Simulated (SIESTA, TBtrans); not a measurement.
# Transport through two W(100) faces with their outer planes 2.6 Å apart, first of a series, part 2 of 3

How does the conductance change along a series of junctions, the first being two W(100) faces with their outer planes 2.6 Å apart? The current runs along the third cell vector; the first and last atoms are layers of the leads.

SIESTA 5.4.2 and TBtrans 5.4.2; PBE, numerical atomic orbitals (SZP), PseudoDojo norm-conserving files converted to PSML; Green functions with half-infinite leads (the session's first sound run).

So far, conductance (G₀): step 4 (T(E) at 0 V, case gap 2.6 Å) 0.360. Also open channels of the lead: step 4 1.27.

## (5) Self-consistent junction, 0 V, case gap 3.1 Å

This step: PBE, numerical atomic orbitals (SZP), PseudoDojo norm-conserving files converted to PSML; periodic run of the junction (SIESTA 5.4.2).

Changed here: gap 3.1 Å.

Input file DEV.fdf:

```
SystemLabel DEV
NumberOfAtoms 12
NumberOfSpecies 1
%block ChemicalSpeciesLabel
  1 74 W
%endblock ChemicalSpeciesLabel
LatticeConstant 1.0 Ang
%block LatticeVectors
  3.180000 0.000000 0.000000
  0.000000 3.180000 0.000000
  0.000000 0.000000 20.590000
%endblock LatticeVectors
AtomicCoordinatesFormat Ang
%block AtomicCoordinatesAndAtomicSpecies
  0.000000 0.000000 0.795000 1
  1.590000 1.590000 2.385000 1
  0.000000 0.000000 3.975000 1
  1.590000 1.590000 5.565000 1
  0.000000 0.000000 7.155000 1
  1.590000 1.590000 8.745000 1
  0.000000 0.000000 11.845000 1
  1.590000 1.590000 13.435000 1
  0.000000 0.000000 15.025000 1
  1.590000 1.590000 16.615000 1
  0.000000 0.000000 18.205000 1
  1.590000 1.590000 19.795000 1
%endblock AtomicCoordinatesAndAtomicSpecies
XC.Functional GGA
XC.Authors PBE
PAO.BasisSize SZP
PAO.EnergyShift 0.01 Ry
PAO.SplitNorm 0.15
Mesh.Cutoff 300 Ry
ElectronicTemperature 300 K
Spin non-polarized
MaxSCFIterations 200
SCF.MustConverge true
SCF.DM.Tolerance 0.0001
SCF.H.Tolerance 0.001 eV
SCF.Mixer.Method Pulay
SCF.Mixer.Weight 0.05
SCF.Mixer.History 10
WriteMullikenPop 1
%block kgrid.MonkhorstPack
  8 0 0 0.0
  0 8 0 0.0
  0 0 3 0.0
%endblock kgrid.MonkhorstPack
%block TS.Elecs
  Left
  Right
%endblock TS.Elecs
%block TS.Elec.Left
  HS ELEC.TSHS
  chemical-potential Left
  semi-inf-direction -A3
  electrode-position 1
  bulk true
  Eta 0.0001 eV
  Out-of-core true
  tbt.Out-of-core false
%endblock TS.Elec.Left
%block TS.Elec.Right
  HS ELEC.TSHS
  chemical-potential Right
  semi-inf-direction +A3
  electrode-position end -1
  bulk true
  Eta 0.0001 eV
  Out-of-core true
  tbt.Out-of-core false
%endblock TS.Elec.Right
%block TS.ChemPots
  Left
  Right
%endblock TS.ChemPots
%block TS.ChemPot.Left
  mu V/2
  contour.eq
    begin
      C-Left
      T-Left
    end
%endblock TS.ChemPot.Left
%block TS.Contour.C-Left
  part circle
  from -100.0 eV + V/2 to -10 kT + V/2
  points 40
  method g-legendre
%endblock TS.Contour.C-Left
%block TS.Contour.T-Left
  part tail
  from prev to inf
  points 10
  method g-fermi
%endblock TS.Contour.T-Left
%block TS.ChemPot.Right
  mu -V/2
  contour.eq
    begin
      C-Right
      T-Right
    end
%endblock TS.ChemPot.Right
%block TS.Contour.C-Right
  part circle
  from -100.0 eV - V/2 to -10 kT - V/2
  points 40
  method g-legendre
%endblock TS.Contour.C-Right
%block TS.Contour.T-Right
  part tail
  from prev to inf
  points 10
  method g-fermi
%endblock TS.Contour.T-Right
TS.Elecs.Neglect.Principal true
TS.Contours.Eq.Pole 2.5 eV
%block TS.Contours.nEq
  neq
%endblock TS.Contours.nEq
%block TS.Contour.nEq.neq
  part line
  from -|V|/2 - 5 kT to |V|/2 + 5 kT
  delta 0.02 eV
  method mid-rule
%endblock TS.Contour.nEq.neq
Diag.ParallelOverK true
SaveElectrostaticPotential true
DM.UseSaveDM true
SolutionMethod diagon
TS.HS.Save true
```

Started as:

```sh
OMP_NUM_THREADS=1 mpirun -n 2 siesta DEV.fdf > s1.scf0.out
```

The log of the run:

```text
[...]
initatomlists: Number of atoms, orbitals, and projectors:     12   156   384
siesta: k-grid: Number of k-points = 110
Attempting to read DM from file... Failed...
InitMesh: MESH = 36 x 36 x 216 = 279936
[...]
iscf     Eharris(eV)        E_KS(eV)     FreeEng(eV)     dDmax    Ef(eV) dHmax(eV)
[...]
scf:   16   -24752.810383   -24752.810382   -24752.821610  0.000077 -3.042608  0.003022
   scf:   17   -24752.810384   -24752.810383   -24752.821616  0.000083 -3.043280  0.001776
   scf:   18   -24752.810374   -24752.810379   -24752.821619  0.000097 -3.043684  0.001966
   scf:   19   -24752.810376   -24752.810378   -24752.821620  0.000025 -3.043724  0.000868
[...]
SCF Convergence by DM+H criterion
max |DM_out - DM_in|         :     0.0000251931
max |H_out - H_in|      (eV) :     0.0008679798
SCF cycle converged after 19 iterations
siesta:         Total =  -24752.810378
siesta:         Fermi =      -3.043724
Job completed
```

It took 48 s on 2 MPI ranks of Arm Neoverse V1, shared host; peak memory 0.49 GiB.

Counted from each run's Fermi level, the end layer's on-site energies lie 0.085 eV from those of the bulk electrode, a step that scatters a little. The largest force on an atom between the electrode layers is 1.1 eV/Å, so this geometry lies well off its minimum at this level.

## (6) Transmission at zero bias, case gap 3.1 Å

This step: PBE, numerical atomic orbitals (SZP), PseudoDojo norm-conserving files converted to PSML; Hamiltonian of the periodic cell between leads' self-energies (TBtrans 5.4.2).

Input file TBT.fdf:

```
TS.Voltage 0 eV
TBT.HS DEV.TSHS
%block TBT.k
  16 0 0 0.0
  0 16 0 0.0
  0 0 1 0.0
%endblock TBT.k
%block TBT.Contour.line
  from -1.02 eV to 1.02 eV
  delta 0.04 eV
  method mid-rule
%endblock TBT.Contour.line
TBT.T.Bulk true
TBT.DOS.Gf true
TBT.T.Eig 0
TBT.Elecs.Eta 0.0001 eV
%include DEV.fdf
```

Started as:

```sh
OMP_NUM_THREADS=1 mpirun -n 2 tbtrans TBT.fdf > s1.tbt0.out
```

The log of the run:

```text
[set-up: chosen lines alone; mixer, timer, moment and ruler lines and repeats of a warning are left out throughout]
                           *  WELCOME TO TBtrans  *
reinit: Reading from file TBT.fdf
reinit: System Label: DEV
tbt: Number of transport k-points = 130
tbt: Electronic temperature (reference)             =  300.0000 K
tbt: No applied bias
tbt:           >> Electrodes <<
tbt: >> Left
tbt:   Chemical shift                               =    0.000000 eV
tbt:   Electronic temperature                       =  300.000000 K
[...]
tbt:   Chemical shift                               =    0.000000 eV
tbt:   Electronic temperature                       =  300.000000 K
tbt:   Electrode self-energy imaginary Eta          =  0.1000E-03 eV
ts:              >> TBtrans contour <<
 Left principal cell is perfect!
 Right principal cell is perfect!
Region (4): [A]-device
  [ 5 -- 8 ]
  [ 1 -- 4 ]
  [ 5 -- 7 ]
  [ 9 -- 12 ]
  [ 6 -- 8 ]
Region (3): [TRI] device region
tbt: [memory] sum of electrode and sparse: 4.141 MB
tbt: Estimated file size of DEV.TBT.nc: 4.029 MB
[...]
Currents (ensure entire Fermi function window):
Left -> Right, V [V] / I [A]:  0.00000     V /  0.00000     A
Left -> Right, V [V] / P [W]:  0.00000     V /  0.00000     W
```

The job ended after 52 s (2 MPI ranks; peak memory 0.19 GiB).

One spin. Transmission against energy, zero at the Fermi level:

energy (eV), transmission and a bar from the least value:
```
   -1.000      0.315 ######################
   -0.920      0.282 #################
   -0.880      0.290 ##################
   -0.840      0.315 ######################
   -0.800      0.307 #####################
   -0.720      0.252 #############
   -0.640      0.314 ######################
   -0.600      0.342 ###########################
   -0.560      0.364 ##############################
   -0.520      0.343 ###########################
   -0.440      0.305 #####################
   -0.360      0.245 ############
   -0.320      0.228 #########
   -0.240      0.218 #######
   -0.160      0.206 #####
   -0.120      0.190 ###
   -0.040      0.191 ###
    0.000      0.171 
    0.040      0.185 ##
    0.120      0.202 #####
    0.160      0.224 ########
    0.240      0.221 ########
    0.320      0.263 ##############
    0.360      0.245 ###########
    0.440      0.208 ######
    0.520      0.213 ######
    0.600      0.276 ################
    0.640      0.307 #####################
    0.720      0.337 ##########################
    0.800      0.355 #############################
    0.880      0.346 ###########################
    0.920      0.336 ##########################
    1.000      0.344 ###########################
```

The conductance is 0.183 G0, 0.51 times that of the case gap 2.6 Å. Per area that is a resistance of 0.00713 Ω µm², or 6.09 fΩ m² once the contact resistance of the lead's 1.254 channels (thermal mean) is taken off.

## (7) The junction at zero bias, case gap 3.6 Å

This step: PBE, numerical atomic orbitals (SZP), PseudoDojo norm-conserving files converted to PSML; periodic run of the junction (SIESTA 5.4.2).

Changed here: gap 3.6 Å.

Edit DEV.fdf of step 5 so:

```diff
@@ -10,3 +10,3 @@
   0.000000 3.180000 0.000000
-  0.000000 0.000000 20.590000
+  0.000000 0.000000 21.090000
 %endblock LatticeVectors
@@ -20,8 +20,8 @@
   1.590000 1.590000 8.745000 1
-  0.000000 0.000000 11.845000 1
-  1.590000 1.590000 13.435000 1
-  0.000000 0.000000 15.025000 1
-  1.590000 1.590000 16.615000 1
-  0.000000 0.000000 18.205000 1
-  1.590000 1.590000 19.795000 1
+  0.000000 0.000000 12.345000 1
+  1.590000 1.590000 13.935000 1
+  0.000000 0.000000 15.525000 1
+  1.590000 1.590000 17.115000 1
+  0.000000 0.000000 18.705000 1
+  1.590000 1.590000 20.295000 1
 %endblock AtomicCoordinatesAndAtomicSpecies
```

Started as:

```sh
OMP_NUM_THREADS=1 mpirun -n 2 siesta DEV.fdf > s2.scf0.out
```

The log of the run:

```text
[...]
initatomlists: Number of atoms, orbitals, and projectors:     12   156   384
siesta: k-grid: Number of k-points = 110
Attempting to read DM from file... Failed...
InitMesh: MESH = 36 x 36 x 240 = 311040
[...]
iscf     Eharris(eV)        E_KS(eV)     FreeEng(eV)     dDmax    Ef(eV) dHmax(eV)
[...]
scf:   17   -24751.985964   -24751.985958   -24751.995747  0.000152 -3.024289  0.014897
   scf:   18   -24751.985972   -24751.985968   -24751.995754  0.000083 -3.024324  0.002303
   scf:   19   -24751.986002   -24751.985986   -24751.995757  0.000132 -3.024578  0.002393
   scf:   20   -24751.985987   -24751.985986   -24751.995757  0.000008 -3.024591  0.000848
[...]
SCF Convergence by DM+H criterion
max |DM_out - DM_in|         :     0.0000080274
max |H_out - H_in|      (eV) :     0.0008480347
SCF cycle converged after 20 iterations
siesta:         Total =  -24751.985986
siesta:         Fermi =      -3.024591
Job completed
```

Wall time 52 s (2 MPI ranks); peak memory 0.51 GiB.

Counted from each run's Fermi level, the end layer's on-site energies lie 0.079 eV from those of the bulk electrode, a step that scatters a little. The largest force on an atom between the electrode layers is 1.3 eV/Å, so this geometry lies well off its minimum at this level.

## (8) Transmission at zero bias, case gap 3.6 Å

This step: PBE, numerical atomic orbitals (SZP), PseudoDojo norm-conserving files converted to PSML; Hamiltonian of the periodic cell between leads' self-energies (TBtrans 5.4.2).

TBT.fdf is that of step 6.

Started as:

```sh
OMP_NUM_THREADS=1 mpirun -n 2 tbtrans TBT.fdf > s2.tbt0.out
```

The log of the run:

```text
[set-up: chosen lines alone; mixer, timer, moment and ruler lines and repeats of a warning are left out throughout]
                           *  WELCOME TO TBtrans  *
reinit: Reading from file TBT.fdf
reinit: System Label: DEV
tbt: Number of transport k-points = 130
tbt: Electronic temperature (reference)             =  300.0000 K
tbt: No applied bias
tbt:           >> Electrodes <<
tbt: >> Left
tbt:   Chemical shift                               =    0.000000 eV
tbt:   Electronic temperature                       =  300.000000 K
[...]
tbt:   Chemical shift                               =    0.000000 eV
tbt:   Electronic temperature                       =  300.000000 K
tbt:   Electrode self-energy imaginary Eta          =  0.1000E-03 eV
ts:              >> TBtrans contour <<
 Left principal cell is perfect!
 Right principal cell is perfect!
Region (4): [A]-device
  [ 5 -- 8 ]
  [ 1 -- 4 ]
  [ 5 -- 7 ]
  [ 9 -- 12 ]
  [ 6 -- 8 ]
Region (3): [TRI] device region
tbt: [memory] sum of electrode and sparse: 4.059 MB
tbt: Estimated file size of DEV.TBT.nc: 4.029 MB
[...]
Currents (ensure entire Fermi function window):
Left -> Right, V [V] / I [A]:  0.00000     V /  0.00000     A
Left -> Right, V [V] / P [W]:  0.00000     V /  0.00000     W
```

It took 52 s on 2 MPI ranks; peak memory 0.2 GiB.

One spin. Transmission against energy, zero at the Fermi level:

```csv
energy (eV),transmission
-1.000,0.258
-0.920,0.240
-0.800,0.203
-0.720,0.174
-0.600,0.173
-0.520,0.246
-0.440,0.188
-0.400,0.211
-0.320,0.159
-0.240,0.159
-0.160,0.129
-0.040,0.145
0.000,0.147
0.040,0.163
0.160,0.221
0.240,0.154
0.320,0.160
0.440,0.169
0.520,0.213
0.600,0.274
0.640,0.284
0.720,0.255
0.800,0.259
0.920,0.268
0.960,0.272
1.000,0.262
```

The conductance is 0.154 G0, 0.43 times that of the case gap 2.6 Å. Per area that is a resistance of 0.00848 Ω µm², or 7.44 fΩ m² once the contact resistance of the lead's 1.254 channels (thermal mean) is taken off.

## (9) The junction at zero bias, case gap 4.1 Å

This step: PBE, numerical atomic orbitals (SZP), PseudoDojo norm-conserving files converted to PSML; periodic run of the junction (SIESTA 5.4.2).

Changed here: gap 4.1 Å.

Edit DEV.fdf of step 7 so:

```diff
@@ -10,3 +10,3 @@
   0.000000 3.180000 0.000000
-  0.000000 0.000000 21.090000
+  0.000000 0.000000 21.590000
 %endblock LatticeVectors
@@ -20,8 +20,8 @@
   1.590000 1.590000 8.745000 1
-  0.000000 0.000000 12.345000 1
-  1.590000 1.590000 13.935000 1
-  0.000000 0.000000 15.525000 1
-  1.590000 1.590000 17.115000 1
-  0.000000 0.000000 18.705000 1
-  1.590000 1.590000 20.295000 1
+  0.000000 0.000000 12.845000 1
+  1.590000 1.590000 14.435000 1
+  0.000000 0.000000 16.025000 1
+  1.590000 1.590000 17.615000 1
+  0.000000 0.000000 19.205000 1
+  1.590000 1.590000 20.795000 1
 %endblock AtomicCoordinatesAndAtomicSpecies
```

Started as:

```sh
OMP_NUM_THREADS=1 mpirun -n 2 siesta DEV.fdf > s3.scf0.out
```

The log of the run:

```text
[...]
initatomlists: Number of atoms, orbitals, and projectors:     12   156   384
siesta: k-grid: Number of k-points = 110
Attempting to read DM from file... Failed...
InitMesh: MESH = 36 x 36 x 240 = 311040
[...]
iscf     Eharris(eV)        E_KS(eV)     FreeEng(eV)     dDmax    Ef(eV) dHmax(eV)
[...]
scf:   21   -24751.401685   -24751.401682   -24751.416855  0.000059 -3.008543  0.002839
   scf:   22   -24751.401717   -24751.401700   -24751.416859  0.000142 -3.009019  0.006453
   scf:   23   -24751.401707   -24751.401705   -24751.416861  0.000066 -3.009107  0.001492
   scf:   24   -24751.401708   -24751.401706   -24751.416861  0.000031 -3.009139  0.000584
[...]
SCF Convergence by DM+H criterion
max |DM_out - DM_in|         :     0.0000308386
max |H_out - H_in|      (eV) :     0.0005835100
SCF cycle converged after 24 iterations
siesta:         Total =  -24751.401706
siesta:         Fermi =      -3.009139
Job completed
```

Run time: 59 s. Hardware: 2 MPI ranks; peak memory 0.5 GiB.

Counted from each run's Fermi level, the end layer's on-site energies lie 0.084 eV from those of the bulk electrode, a step that scatters a little. The largest force on an atom between the electrode layers is 1.5 eV/Å, so this geometry lies well off its minimum at this level.

## (10) T(E) at 0 V, case gap 4.1 Å

This step: PBE, numerical atomic orbitals (SZP), PseudoDojo norm-conserving files converted to PSML; Hamiltonian of the periodic cell between leads' self-energies (TBtrans 5.4.2).

TBT.fdf is that of step 8.

Started as:

```sh
OMP_NUM_THREADS=1 mpirun -n 2 tbtrans TBT.fdf > s3.tbt0.out
```

The log of the run:

```text
[set-up: chosen lines alone; mixer, timer, moment and ruler lines and repeats of a warning are left out throughout]
                           *  WELCOME TO TBtrans  *
reinit: Reading from file TBT.fdf
reinit: System Label: DEV
tbt: Number of transport k-points = 130
tbt: Electronic temperature (reference)             =  300.0000 K
tbt: No applied bias
tbt:           >> Electrodes <<
tbt: >> Left
tbt:   Chemical shift                               =    0.000000 eV
tbt:   Electronic temperature                       =  300.000000 K
[...]
tbt:   Chemical shift                               =    0.000000 eV
tbt:   Electronic temperature                       =  300.000000 K
tbt:   Electrode self-energy imaginary Eta          =  0.1000E-03 eV
ts:              >> TBtrans contour <<
 Left principal cell is perfect!
 Right principal cell is perfect!
Region (4): [A]-device
  [ 5 -- 8 ]
  [ 1 -- 4 ]
  [ 5 -- 6 ]
  [ 9 -- 12 ]
  [ 7 -- 8 ]
Region (3): [TRI] device region
tbt: [memory] sum of electrode and sparse: 4.009 MB
tbt: Estimated file size of DEV.TBT.nc: 4.028 MB
[...]
Currents (ensure entire Fermi function window):
Left -> Right, V [V] / I [A]:  0.00000     V /  0.00000     A
Left -> Right, V [V] / P [W]:  0.00000     V /  0.00000     W
```

Run time: 52 s. Hardware: 2 MPI ranks; peak memory 0.2 GiB.

One spin. Transmission against energy, zero at the Fermi level:

```csv
energy (eV),transmission
-1.000,0.188
-0.960,0.187
-0.880,0.192
-0.840,0.180
-0.800,0.180
-0.720,0.135
-0.680,0.114
-0.640,0.106
-0.560,0.133
-0.520,0.145
-0.440,0.182
-0.400,0.197
-0.360,0.163
-0.280,0.136
-0.240,0.116
-0.200,0.120
-0.120,0.125
-0.080,0.161
-0.040,0.146
0.000,0.148
0.040,0.175
0.080,0.188
0.120,0.186
0.200,0.169
0.240,0.151
0.280,0.151
0.360,0.169
0.400,0.165
0.440,0.179
0.520,0.209
0.560,0.207
0.600,0.246
0.640,0.237
0.680,0.228
0.720,0.237
0.800,0.258
0.840,0.264
0.880,0.274
0.960,0.284
1.000,0.280
```

The conductance is 0.158 G0, 0.44 times that of the case gap 2.6 Å. Per area that is a resistance of 0.00827 Ω µm², or 7.23 fΩ m² once the contact resistance of the lead's 1.254 channels (thermal mean) is taken off.

## (11) The junction at zero bias, case gap 4.6 Å

This step: PBE, numerical atomic orbitals (SZP), PseudoDojo norm-conserving files converted to PSML; periodic run of the junction (SIESTA 5.4.2).

Changed here: gap 4.6 Å.

Edit DEV.fdf of step 9 so:

```diff
@@ -10,3 +10,3 @@
   0.000000 3.180000 0.000000
-  0.000000 0.000000 21.590000
+  0.000000 0.000000 22.090000
 %endblock LatticeVectors
@@ -20,8 +20,8 @@
   1.590000 1.590000 8.745000 1
-  0.000000 0.000000 12.845000 1
-  1.590000 1.590000 14.435000 1
-  0.000000 0.000000 16.025000 1
-  1.590000 1.590000 17.615000 1
-  0.000000 0.000000 19.205000 1
-  1.590000 1.590000 20.795000 1
+  0.000000 0.000000 13.345000 1
+  1.590000 1.590000 14.935000 1
+  0.000000 0.000000 16.525000 1
+  1.590000 1.590000 18.115000 1
+  0.000000 0.000000 19.705000 1
+  1.590000 1.590000 21.295000 1
 %endblock AtomicCoordinatesAndAtomicSpecies
```

Started as:

```sh
OMP_NUM_THREADS=1 mpirun -n 2 siesta DEV.fdf > s4.scf0.out
```

The log of the run:

```text
[...]
initatomlists: Number of atoms, orbitals, and projectors:     12   156   384
siesta: k-grid: Number of k-points = 110
Attempting to read DM from file... Failed...
InitMesh: MESH = 36 x 36 x 240 = 311040
[...]
iscf     Eharris(eV)        E_KS(eV)     FreeEng(eV)     dDmax    Ef(eV) dHmax(eV)
[...]
scf:   15   -24750.981677   -24750.981431   -24750.997506  0.000502 -2.965847  0.022878
   scf:   16   -24750.981452   -24750.981448   -24750.997520  0.000071 -2.965975  0.003645
   scf:   17   -24750.981434   -24750.981445   -24750.997528  0.000241 -2.966461  0.013714
   scf:   18   -24750.981456   -24750.981453   -24750.997532  0.000055 -2.966646  0.000900
[...]
SCF Convergence by DM+H criterion
max |DM_out - DM_in|         :     0.0000547925
max |H_out - H_in|      (eV) :     0.0009000940
SCF cycle converged after 18 iterations
siesta:         Total =  -24750.981453
siesta:         Fermi =      -2.966646
Job completed
```

Run time: 46 s. Hardware: 2 MPI ranks; peak memory 0.5 GiB.

Counted from each run's Fermi level, the end layer's on-site energies lie 0.084 eV from those of the bulk electrode, a step that scatters a little. The largest force on an atom between the electrode layers is 1.6 eV/Å, so this geometry lies well off its minimum at this level.

[end of part 2 of 3]

[Logs are printed without paths, hosts, clocks, repeated set-up lines and the standing remarks that a program may print on its own settings, such as how far it seeks lower states.]

[Hosts, paths, dates, database ids (printed as entryN), source tags and the programs' standing remarks are cut or masked in the printed files.]

[The hand estimate by Mott's formula is printed only where it lies within 25 % of the full integral.]
